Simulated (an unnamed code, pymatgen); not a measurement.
# An unknown phase: cell and symmetry from its lines

A single-phase powder gives the lines below with neutrons of λ = 1.622 Å (absorption by B left out). Its formula is LaB3. Its calculated density is 4.83 g/cm³.

Calculated pattern (pymatgen): kinematic powder neutron diffraction, constant wavelength, bound coherent scattering lengths of natural elements, Lorentz factor 1/(sin² θ cos θ), nuclear scattering alone, isotropic B of 0.64 Å² (La) and 1.06 Å² (B). Listed are lines of intensity 0.1 or more between 0° and 80°.

```csv
2θ (°),d (Å),I
24.069,3.8896,3.5
34.299,2.7504,3.6
42.340,2.2457,100.0
49.292,1.9448,56.0
55.580,1.7395,3.1
61.425,1.5879,2.7
72.277,1.3752,55.9
77.440,1.2965,2.5
```

Q: What are the crystal system, the lattice parameters and the possible space groups?

Take 1/d² = (2 sin θ/λ)² for each line. The values are whole multiples N of one number, 0.066098 Å⁻², so the metric is cubic with N = h² + k² + l².

```
2θ (°)  1/d² (Å⁻²)  N       hkl  a = d√N (Å)
24.069     0.06610  1       100       3.8897
34.299     0.13219  2       110       3.8897
42.340     0.19829  3       111       3.8896
49.292     0.26439  4       200       3.8896
55.580     0.33049  5       210       3.8896
61.425     0.39659  6       211       3.8896
72.277     0.52878  8       220       3.8896
77.440     0.59489  9  221, 300       3.8896
```

Cell: a = 3.8896 Å; volume 58.8 Å³.

In the true structure no condition holds for general hkl: the lattice is primitive. The space group sets no further condition on zones or rows. Absences alone leave P23, Pm-3, P432, P-43m and Pm-3m; intensities must choose among them.

Z = ρV/(1.6605 M) = 4.83 × 58.8/(1.6605 × 171.34) = 1.00, so Z = 1.

Structure used (LaB3, Pm-3m (no. 221)):

```
site  atom    x  y    z
  1a    La    0  0    0
  3c     B  1/2  0  1/2
```

A made-up structure: cell and coordinates come from a PBE relaxation of a made-up starting structure.

Run times and hardware (LaB3), all on 4 threads of Arm Neoverse N1, shared host:

| program | run | level | atoms | k-mesh | cutoff | wall time |
| --- | --- | --- | --- | --- | --- | --- |
| pymatgen | neutron powder pattern | – | – | – | – | 2.1 s |
| unnamed code | cell relaxation | PBE | 4 | 7×7×7 | 420 eV | 5.2 s |

[Logs are printed without paths, hosts, clocks, repeated set-up lines and the standing remarks that a program may print on its own settings, such as how far it seeks lower states.]

[A formula made up here can match a known compound.]
